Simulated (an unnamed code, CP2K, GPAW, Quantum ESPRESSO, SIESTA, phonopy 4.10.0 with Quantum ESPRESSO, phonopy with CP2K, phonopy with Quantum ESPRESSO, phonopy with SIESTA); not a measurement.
# YAlS3 (Pm-3m): frozen phonons in the unit cell

Wanted: relaxed cell and Γ modes of YAlS3 (Pm-3m), from more than one program.

Calculated with Quantum ESPRESSO 7.5; DFT LDA, plane waves, GBRV ultrasoft pseudopotentials (first level).

The structure was built from a prototype and need not be the compound's stable phase.

## (1) The structure

Symmetry: Pm-3m, No. 221, cubic system. The conventional cell has a = 4.655 Å, b = 4.655 Å, c = 4.655 Å, α = 90.00°, β = 90.00°, γ = 90.00°. Y has 12 S at 3.29 Å nearest. Nearest to Al lie 6 S at 2.33 Å. S has 2 Al at 2.33 Å and 4 Y at 3.29 Å nearest. Farther neighbours and most contacts between anions are not listed.

As a file:

```cif
data_structure
_symmetry_space_group_name_H-M 'P 1'
_symmetry_Int_Tables_number 1
_cell_length_a 4.6550
_cell_length_b 4.6550
_cell_length_c 4.6550
_cell_angle_alpha 90.000
_cell_angle_beta 90.000
_cell_angle_gamma 90.000
_cell_volume 100.87
loop_
_atom_site_label
_atom_site_type_symbol
_atom_site_fract_x
_atom_site_fract_y
_atom_site_fract_z
_atom_site_occupancy
Y1 Y 0.00000 0.00000 0.00000 1
Al2 Al 0.50000 0.50000 0.50000 1
S3 S 0.50000 0.50000 0.00000 1
S4 S 0.50000 0.00000 0.50000 1
S5 S 0.00000 0.50000 0.50000 1
```

## (2) A first look

A cheap run with smearing and empty bands tells whether the crystal has a gap, which sets the smearing width and the k meshes later on.

This step: DFT LDA, scalar-relativistic, plane waves, PAW; PAW set soft_1 (unnamed code).

File input.yaml:

```yaml
crystal:
  lattice:
    - [4.655, 0.0, 0.0]
    - [0.0, 4.655, 0.0]
    - [0.0, 0.0, 4.655]
  atoms:
    - { symbol: "Y", position: [0.0, 0.0, 0.0] }
    - { symbol: Al, position: [0.5, 0.5, 0.5] }
    - { symbol: S, position: [0.5, 0.5, 0.0] }
    - { symbol: S, position: [0.5, 0.0, 0.5] }
    - { symbol: S, position: [0.0, 0.5, 0.5] }
kpoints:
  mp_grid: { grid: [4, 4, 4] }
hamiltonian:
  xc: lda
  pseudopotentials: { kind: paw, paw: { folder: soft_1 }, xc_functional: pbe }
scf:
  occupations: { method: gaussian, width: 0.1 }
output:
  forces: true
  stress: true
  eigenvalues: true
```

Started as:

```sh
$ dft run input.yaml --threads 4 --pin off --max-ram 9216MiB --backend cpu --events-out ev --progress --plain --runs-dir out
```

Numbers of over 12 decimals in the logs are rounded to 6 here.

Log:

```text
Engine: dft, aarch64-unknown-linux-gnu
Pseudopotentials: kind: paw
Pseudopotential: Y, paw, valence charge 11, recommended cutoff 420 eV (normal), soft_1/Y.paw
Pseudopotential: Al, paw, valence charge 3, recommended cutoff 420 eV (normal), soft_1/Al.paw
Pseudopotential: S, paw, valence charge 6, recommended cutoff 420 eV (normal), soft_1/S.paw
Functional definition: SPW92
  exchange = slater_x
  correlation = pw_c
Crystal: 5 atoms, lattice volume = 100.869 Å³
Basis set: ecut = 420 eV, 1935 PW (Γ)
Bands: 21, of which v1, the nominal top of the filled ones, is band 16 counted from 1 (15 counted from 0)
Symmetry: 48 space group operations
Space group: Pm-3m (ITA 221), of the structure as read, at distance tolerance 4.7e-5 Å
k-points: 10 of 64
Non-local potential: Y, projectors of the file, l = 0: 3, l = 1: 2, l = 2: 2, l = 3: 1
Non-local potential: Al, projectors of the file, l = 0: 2, l = 1: 2, l = 2: 1
[...]
--- Forces (eV/Å), atoms counted from 1 ---
  atom   1  Y     -0.00000000    -0.00000000     0.00000000
  atom   2  Al     0.00000000     0.00000000     0.00000000
  atom   3  S      0.00000000     0.00000000     0.00000000
  atom   4  S     -0.00000000    -0.00000000     0.00000000
  atom   5  S      0.00000000    -0.00000000    -0.00000000
  max |Σ_I F_I| component: 3.68e-30 eV/Å
--- Stress (GPa, compression-positive) ---
       -6.384492       0.000000       0.000000
        0.000000      -6.384492       0.000000
        0.000000       0.000000      -6.384492
  P = ⅓ Tr σ = -6.3845 GPa (-63.845 kbar)
--- Band table (eV; the first three rows and the last of 10) ---
  k-point 0: bands = [... 12 lower, 6.6289, 7.2428, 7.2428, 7.2428, 7.2731, 8.8136, 8.8136, 9.2198, ... 1 higher]
  k-point 1: bands = [... 12 lower, 6.0054, 6.0054, 6.8920, 6.8920, 8.4724, 9.3190, 9.3710, 10.0749, ... 1 higher]
  k-point 2: bands = [... 12 lower, 5.5087, 5.5087, 6.6135, 6.6135, 9.5488, 9.7985, 10.8999, 11.0790, ... 1 higher]
  k-point 9: bands = [... 12 lower, 6.5733, 8.2546, 8.2546, 8.2546, 9.2559, 9.9021, 9.9021, 9.9021, ... 1 higher]
[key lines of the parts left out:]
SCF converged after 7 iterations
Free energy (F): -6872.745613 eV
Fermi energy:    8.283647 eV
```

The job ended after 0.56 s (4 threads of Arm Neoverse V1, shared host; peak memory 0.33 GiB).

Worked out from the results:

```
pressure          : -6.384 GPa
volume per atom   : 20.17 Å³
gap on the k-mesh : 0 eV
```

No gap opens on this mesh, so smearing is kept; the start stands at -6.4 GPa.

## (3) The level's own cell, Quantum ESPRESSO LDA

A level has its own equilibrium cell, which is sought here; levels that aren't relaxed below take the first one's cell. Plane waves with GBRV ultrasoft potentials: the basis doesn't move with the atoms and converges with the cutoff.

This step: DFT LDA, plane waves, GBRV ultrasoft pseudopotentials (Quantum ESPRESSO 7.5).

File relax.py:

```python
import os
import numpy as np
from ase.io import read, write
from ase.calculators.espresso import Espresso, EspressoProfile
from ase.constraints import FixSymmetry
from ase.optimize import BFGS
from ase.filters import FrechetCellFilter

def calculator(label):
    return Espresso(profile=EspressoProfile(command='mpirun -n 4 pw.x -nk 4', pseudo_dir=os.path.abspath('pseudo')), directory=label,
                    pseudopotentials={'Y': 'Y.upf', 'Al': 'Al.upf', 'S': 'S.upf'}, kpts=(8, 8, 8),
                    input_data=dict(ecutwfc=54.0, ecutrho=324.0, occupations='smearing', smearing='fd', degauss=0.00735, conv_thr=1e-10,
                                    mixing_beta=0.7, electron_maxstep=200, tprnfor=True, tstress=True, disk_io='none'))

atoms = read('POSCAR')
atoms.set_constraint(FixSymmetry(atoms, symprec=1e-3))
atoms.calc = calculator('relax')
opt = BFGS(FrechetCellFilter(atoms), trajectory='relax.traj')
if not opt.run(fmax=0.002, steps=80):
    raise RuntimeError('relaxation not converged')
print('cell', atoms.cell.cellpar().round(4), 'volume per atom', round(atoms.get_volume() / len(atoms), 4))
```

File POSCAR:

```
Y  Al S 
 1.0000000000000000
     4.6550000000000002    0.0000000000000000    0.0000000000000000
     0.0000000000000000    4.6550000000000002    0.0000000000000000
     0.0000000000000000    0.0000000000000000    4.6550000000000002
 Y   Al  S  
   1   1   3
Direct
  0.0000000000000000  0.0000000000000000  0.0000000000000000
  0.5000000000000000  0.5000000000000000  0.5000000000000000
  0.5000000000000000  0.5000000000000000  0.0000000000000000
  0.5000000000000000  0.0000000000000000  0.5000000000000000
  0.0000000000000000  0.5000000000000000  0.5000000000000000
```

Started as:

```sh
$ python relax.py
```

Log:

```text
[clock times left out]
Step          Energy          fmax
BFGS:    0    -2342.250822        0.794498
BFGS:    1    -2342.276703        0.728119
BFGS:    2    -2342.402659        0.071006
BFGS:    3    -2342.403787        0.005397
BFGS:    4    -2342.403791        0.000034
cell [ 4.5396  4.5396  4.5396 90.     90.     90.    ] volume per atom 18.7098
```

Step by step:

```tsv
step	energy less that of the first step (eV)	volume (Å³)
1	0.0000	100.87
2	-0.0259	100.18
3	-0.1518	92.97
4	-0.1530	93.59
5	-0.1530	93.55
```

```tsv
conventional cell, symmetrised	before	after	change
a (Å)	4.655	4.540	-2.5 %
b (Å)	4.655	4.540	-2.5 %
c (Å)	4.655	4.540	-2.5 %
volume (Å³/atom)	20.17	18.71	-7.3 %
```

The relaxed structure:

```
Y Al S
1.0
     4.53955    0.00000    0.00000
     0.00000    4.53955    0.00000
     0.00000    0.00000    4.53955
Y Al S
1 1 3
Cartesian
  0.0000 0.0000 0.0000
  2.2698 2.2698 2.2698
  2.2698 2.2698 0.0000
  2.2698 0.0000 2.2698
  0.0000 2.2698 2.2698
```

Worked out from the results:

```yaml
volume_per_atom: 18.71 Å³
```

The cutoff is raised for this step, since the stress converges more slowly than the forces and a low one would shrink the cell.

## (4) Displaced cells, Quantum ESPRESSO LDA (own cell)

At the zone centre all cells move alike, so single atoms of the unit cell are moved, by 0.02 Å along the few directions that symmetry leaves unlike.

File forces.py:

```python
import os
import numpy as np
from ase.io import read, write
from ase.calculators.espresso import Espresso, EspressoProfile
from glob import glob

def calculator(label):
    return Espresso(profile=EspressoProfile(command='mpirun -n 4 pw.x -nk 4', pseudo_dir=os.path.abspath('pseudo')), directory=label,
                    pseudopotentials={'Y': 'Y.upf', 'Al': 'Al.upf', 'S': 'S.upf'}, kpts=(8, 8, 8),
                    input_data=dict(ecutwfc=40.0, ecutrho=240.0, occupations='smearing', smearing='fd', degauss=0.00735, conv_thr=1e-10,
                                    mixing_beta=0.7, electron_maxstep=200, tprnfor=True, tstress=False, disk_io='none'))

forces = []
for name in sorted(glob('POSCAR-*')):
    atoms = read(name, format='vasp')
    atoms.calc = calculator(name.replace('POSCAR', 'disp'))
    forces.append(atoms.get_forces())
    print(name, 'energy', round(atoms.get_potential_energy(), 6), 'eV  largest force', round(float(abs(forces[-1]).max()), 5), 'eV/A', flush=True)
np.save('forces.npy', np.array(forces))
```

File POSCAR:

```
Y  Al S 
 1.0000000000000000
     4.5395509000000001    0.0000000000000000    0.0000000000000000
     0.0000000000000000    4.5395509000000001    0.0000000000000000
     0.0000000000000000    0.0000000000000000    4.5395509000000001
 Y   Al  S  
   1   1   3
Direct
  0.0000000000000000  0.0000000000000000  0.0000000000000000
  0.5000000000000000  0.5000000000000000  0.5000000000000000
  0.5000000000000000  0.5000000000000000  0.0000000000000000
  0.5000000000000000  0.0000000000000000  0.5000000000000000
  0.0000000000000000  0.5000000000000000  0.5000000000000000
```

File displace.py:

```python
import phonopy
from phonopy.interface.calculator import read_crystal_structure, write_supercells_with_displacements

cell, info = read_crystal_structure('POSCAR', interface_mode='vasp')
ph = phonopy.Phonopy(cell, supercell_matrix=[1, 1, 1], primitive_matrix='P')
ph.generate_displacements(distance=0.02)
write_supercells_with_displacements('vasp', ph.supercell, ph.supercells_with_displacements)
ph.save('phonopy_disp.yaml')
print(len(ph.supercells_with_displacements), 'displaced supercells of', len(ph.supercell), 'atoms')
```

Started as:

```sh
$ python displace.py
$ python forces.py
```

Log:

```text
POSCAR-001 energy -2342.400161 eV  largest force 0.06439 eV/A
POSCAR-002 energy -2342.397672 eV  largest force 0.23206 eV/A
POSCAR-003 energy -2342.398072 eV  largest force 0.23616 eV/A
```

Hardware: 4 MPI ranks.

The largest force components lie between 0.064 and 0.24 eV/Å. The forces are taken at 40 Ry, well under the cutoff of the relaxation, so they carry a larger basis error.

## (5) From forces to phonons, Quantum ESPRESSO LDA (own cell)

Forces over shifts give the constants, symmetry fills in the rest, and the drift of the forces is removed so that the acoustic modes vanish at Γ.

File phonons.py:

```python
import numpy as np
import phonopy

ph = phonopy.load('phonopy_disp.yaml', produce_fc=False, is_nac=False)
f = np.load('forces.npy')
ph.forces = f - f.mean(axis=1, keepdims=True)
ph.produce_force_constants()
ph.symmetrize_force_constants()
ph.run_qpoints([[0, 0, 0]])
print('THz', np.round(ph.qpoints.frequencies[0], 3))
ph.set_irreps([0, 0, 0], degeneracy_tolerance=0.05)
ph.show_irreps()
```

Started as:

```sh
$ python phonons.py
```

Log:

```text
THz [-5.039 -5.039 -5.039 -4.742 -4.742 -4.742  0.     0.     0.     3.18
  3.18   3.18  14.462 14.462 14.462]

-------------------------------
  Irreducible representations
-------------------------------
q-point: [0. 0. 0.]
Point group: m-3m
Point group at q-point: m-3m

Original rotation matrices:

     1         2         3         4         5         6
 --------  --------  --------  --------  --------  --------
  1  0  0  -1  0  0   0 -1  0   0  1  0  -1  0  0   1  0  0
  0  1  0   0 -1  0   1  0  0  -1  0  0   0 -1  0   0  1  0
  0  0  1   0  0 -1   0  0  1   0  0 -1   0  0  1   0  0 -1

     7         8         9        10        11        12
 --------  --------  --------  --------  --------  --------
  0  1  0   0 -1  0   1  0  0  -1  0  0   0 -1  0   0  1  0
 -1  0  0   1  0  0   0 -1  0   0  1  0  -1  0  0   1  0  0
  0  0  1   0  0 -1   0  0 -1   0  0  1   0  0 -1   0  0  1

    13        14        15        16        17        18
 --------  --------  --------  --------  --------  --------
 -1  0  0   1  0  0   0  1  0   0 -1  0   0  0  1   0  0 -1
  0  1  0   0 -1  0   1  0  0  -1  0  0   1  0  0  -1  0  0
  0  0 -1   0  0  1   0  0 -1   0  0  1   0  1  0   0 -1  0

    19        20        21        22        23        24
 --------  --------  --------  --------  --------  --------
  0  0  1   0  0 -1   0  0  1   0  0 -1   0  0  1   0  0 -1
  0 -1  0   0  1  0  -1  0  0   1  0  0   0  1  0   0 -1  0
  1  0  0  -1  0  0   0 -1  0   0  1  0  -1  0  0   1  0  0

    25        26        27        28        29        30
 --------  --------  --------  --------  --------  --------
  0  0 -1   0  0  1   0  0 -1   0  0  1   0  0 -1   0  0  1
  1  0  0  -1  0  0   0 -1  0   0  1  0  -1  0  0   1  0  0
  0 -1  0   0  1  0  -1  0  0   1  0  0   0  1  0   0 -1  0

    31        32        33        34        35        36
 --------  --------  --------  --------  --------  --------
  0  0 -1   0  0  1   0  1  0   0 -1  0   1  0  0  -1  0  0
[...]
37        38        39        40        41        42
 --------  --------  --------  --------  --------  --------
[...]
43        44        45        46        47        48
 --------  --------  --------  --------  --------  --------
[...]
Transformation matrix:

 1.000  0.000  0.000
 0.000  1.000  0.000
 0.000  0.000  1.000

Rotation matrices after transformation matrix:

     E         i        C4        S4       C4^2       sgh
 --------  --------  --------  --------  --------  --------
[...]
C4        S4       C4^2       sgh       C2        sgd
 --------  --------  --------  --------  --------  --------
[...]
C4^2       sgh       C2        sgd       C3        S6
 --------  --------  --------  --------  --------  --------
[...]
C2        sgd       C3        S6        C4        S4
 --------  --------  --------  --------  --------  --------
[...]
C3        S6        C2        sgd       C3        S6
 --------  --------  --------  --------  --------  --------
[...]
C4        S4        C3        S6        C4        S4
 --------  --------  --------  --------  --------  --------
[...]
0  1  0   0 -1  0   0  0  1   0  0 -1   0  0  1   0  0 -1
  1  0  0  -1  0  0   1  0  0  -1  0  0   0 -1  0   0  1  0

    C3        S6        C2        sgd       C3        S6
 --------  --------  --------  --------  --------  --------
  0 -1  0   0  1  0  -1  0  0   1  0  0   0 -1  0   0  1  0
  0  0  1   0  0 -1   0  0  1   0  0 -1   0  0 -1   0  0  1
 -1  0  0   1  0  0   0  1  0   0 -1  0   1  0  0  -1  0  0

    C2        sgd       C3        S6        C4        S4
 --------  --------  --------  --------  --------  --------
 -1  0  0   1  0  0   0  1  0   0 -1  0   1  0  0  -1  0  0
  0  0 -1   0  0  1   0  0 -1   0  0  1   0  0 -1   0  0  1
  0 -1  0   0  1  0  -1  0  0   1  0  0   0  1  0   0 -1  0

Character table:

  1 (  -5.039): T2u
    ( 3,   0.0) ( 3, 180.0) ( 1, 180.0) ( 1,   0.0) ( 1, 180.0) ( 1,   0.0)
    ( 1, 180.0) ( 1,   0.0) ( 1, 180.0) ( 1,   0.0) ( 1,   0.0) ( 1, 180.0)
    ( 1, 180.0) ( 1,   0.0) ( 1,   0.0) ( 1, 180.0) ( 0,   0.0) ( 0,   0.0)
    ( 1,   0.0) ( 1, 180.0) ( 0,   0.0) ( 0,   0.0) ( 1, 180.0) ( 1,   0.0)
    ( 0,   0.0) ( 0,   0.0) ( 1,   0.0) ( 1, 180.0) ( 0,   0.0) ( 0,   0.0)
    ( 1, 180.0) ( 1,   0.0) ( 0,   0.0) ( 0,   0.0) ( 1, 180.0) ( 1,   0.0)
    ( 0,   0.0) ( 0,   0.0) ( 1,   0.0) ( 1, 180.0) ( 0,   0.0) ( 0,   0.0)
    ( 1,   0.0) ( 1, 180.0) ( 0,   0.0) ( 0,   0.0) ( 1, 180.0) ( 1,   0.0)

  4 (  -4.742): T1u
    ( 3,   0.0) ( 3, 180.0) ( 1,   0.0) ( 1, 180.0) ( 1, 180.0) ( 1,   0.0)
    ( 1,   0.0) ( 1, 180.0) ( 1, 180.0) ( 1,   0.0) ( 1, 180.0) ( 1,   0.0)
    ( 1, 180.0) ( 1,   0.0) ( 1, 180.0) ( 1,   0.0) ( 0,   0.0) ( 0,   0.0)
    ( 1, 180.0) ( 1,   0.0) ( 0,   0.0) ( 0,   0.0) ( 1,   0.0) ( 1, 180.0)
    ( 0,   0.0) ( 0,   0.0) ( 1, 180.0) ( 1,   0.0) ( 0,   0.0) ( 0,   0.0)
    ( 1,   0.0) ( 1, 180.0) ( 0,   0.0) ( 0,   0.0) ( 1,   0.0) ( 1, 180.0)
    ( 0,   0.0) ( 0,   0.0) ( 1, 180.0) ( 1,   0.0) ( 0,   0.0) ( 0,   0.0)
    ( 1, 180.0) ( 1,   0.0) ( 0,   0.0) ( 0,   0.0) ( 1,   0.0) ( 1, 180.0)

  7 (  -0.000): T1u
[...]
10 (   3.180): T1u
[...]
13 (  14.462): T1u
    ( 3,   0.0) ( 3, 180.0) ( 1,   0.0) ( 1, 180.0) ( 1, 180.0) ( 1,   0.0)
    ( 1,   0.0) ( 1, 180.0) ( 1, 180.0) ( 1,   0.0) ( 1, 180.0) ( 1,   0.0)
    ( 1, 180.0) ( 1,   0.0) ( 1, 180.0) ( 1,   0.0) ( 0,   0.0) ( 0,   0.0)
    ( 1, 180.0) ( 1,   0.0) ( 0,   0.0) ( 0,   0.0) ( 1,   0.0) ( 1, 180.0)
    ( 0,   0.0) ( 0,   0.0) ( 1, 180.0) ( 1,   0.0) ( 0,   0.0) ( 0,   0.0)
    ( 1,   0.0) ( 1, 180.0) ( 0,   0.0) ( 0,   0.0) ( 1,   0.0) ( 1, 180.0)
    ( 0,   0.0) ( 0,   0.0) ( 1, 180.0) ( 1,   0.0) ( 0,   0.0) ( 0,   0.0)
    ( 1, 180.0) ( 1,   0.0) ( 0,   0.0) ( 0,   0.0) ( 1,   0.0) ( 1, 180.0)
```

Numbers from this step:

```
highest optical zone-centre mode (no LO-TO term) : 482.4 cm⁻¹
lowest optical zone-centre mode                  : -168.1 cm⁻¹
```

No LO-TO term; unit eigenvectors of the mass-weighted matrix. The modes at Γ (shares of kinetic energy by element, %) (negative means imaginary):

```tsv
mode	frequency (cm⁻¹)	symmetry	Y %	Al %	S %
1	-168.1	T2u	0	0	100
2	-168.1	T2u	0	0	100
3	-168.1	T2u	0	0	100
4	-158.2	T1u	45	0	55
5	-158.2	T1u	45	0	55
6	-158.2	T1u	45	0	55
7	0.0	T1u	42	13	45
8	0.0	T1u	42	13	45
9	0.0	T1u	42	13	45
10	106.1	T1u	13	49	38
11	106.1	T1u	13	49	38
12	106.1	T1u	13	49	38
13	482.4	T1u	0	38	62
14	482.4	T1u	0	38	62
15	482.4	T1u	0	38	62
```

Displacements in mode 3 (-168.1 cm⁻¹), the largest set to 1:
```
Y1   0.00  0.00  0.00
Al2  0.00  0.00  0.00
S3  -0.07  1.00  0.00
S4   0.07  0.00 -0.35
S5   0.00 -1.00  0.35
```

Displacements in mode 12 (106.1 cm⁻¹), the largest set to 1:
```
Y1  -0.04 -0.28 -0.02
Al2  0.13  1.00  0.07
S3  -0.04 -0.35  0.04
S4  -0.04  0.64 -0.02
S5   0.08 -0.35 -0.02
```

The lowest optical mode at Γ is imaginary, 168i cm⁻¹.

## (6) Relaxing the cell, SIESTA LDA DZP

A level has its own equilibrium cell, which is sought here; levels that aren't relaxed below take the first one's cell. Strictly confined atomic orbitals (DZP) keep the basis small; forces then carry an error of the basis and a ripple from the real-space grid.

This step: DFT LDA, numerical atomic orbitals (DZP), PseudoDojo norm-conserving pseudopotentials converted to PSML (SIESTA 5.4.2).

File relax.py:

```python
import os
import numpy as np
from ase.io import read, write
from ase.units import Rydberg
from ase.calculators.siesta import Siesta
from ase.calculators.siesta.parameters import Species
from ase.constraints import FixSymmetry
from ase.optimize import BFGS
from ase.filters import FrechetCellFilter

def calculator(label):
    return Siesta(label='siesta', directory=label, command='mpirun -n 4 siesta < PREFIX.fdf > PREFIX.out', xc='PW92', basis_set='DZP',
                  energy_shift=0.01 * Rydberg, mesh_cutoff=800 * Rydberg, spin='non-polarized', pseudo_path=os.path.abspath('pseudo'), symlink_pseudos=True,
                  species=[Species(symbol=e, basis_set='DZP', pseudopotential=e + '.psml') for e in ['Y', 'Al', 'S']],
                  fdf_arguments={'kgrid.MonkhorstPack': ['8 0 0 0.0', '0 8 0 0.0', '0 0 8 0.0'], 'SCF.DM.Tolerance': 1e-6, 'MaxSCFIterations': 200, 'SCF.MustConverge': True,
                                 'ElectronicTemperature': '0.1 eV', 'SCF.Mixer.Weight': 0.2, 'SCF.Mixer.History': 8, 'Diag.ParallelOverK': True,
                                 'Grid.CellSampling': ['0.5 0.5 0.0', '0.5 0.0 0.5', '0.0 0.5 0.5']})

atoms = read('POSCAR')
atoms.set_constraint(FixSymmetry(atoms, symprec=1e-3))
atoms.calc = calculator('relax')
opt = BFGS(FrechetCellFilter(atoms), trajectory='relax.traj')
if not opt.run(fmax=0.002, steps=80):
    raise RuntimeError('relaxation not converged')
print('cell', atoms.cell.cellpar().round(4), 'volume per atom', round(atoms.get_volume() / len(atoms), 4))
```

POSCAR is that of step 4.

Started as:

```sh
$ python relax.py
```

Log:

```text
[clock times left out]
Step          Energy          fmax
BFGS:    0    -2083.334834        0.026972
BFGS:    1    -2083.334863        0.024313
BFGS:    2    -2083.334984        0.000301
cell [ 4.5431  4.5431  4.5431 90.     90.     90.    ] volume per atom 18.7537
```

Hardly anything moved in the relaxation; the energy changed by under 0.2 meV an atom.

Numbers from this step:

```
volume per atom : 18.75 Å³
```

Its volume is 0.2 % above that of the first level.

(Continued in part 2 of 3.)

[Host names and launcher messages were left out of these logs when they were recorded.]

[Logs are printed without paths, hosts, clocks, repeated set-up lines and the standing remarks that a program may print on its own settings, such as how far it seeks lower states.]

[Hosts, paths, dates, database ids (printed as entryN), source tags and the programs' standing remarks are cut or masked in the printed files.]
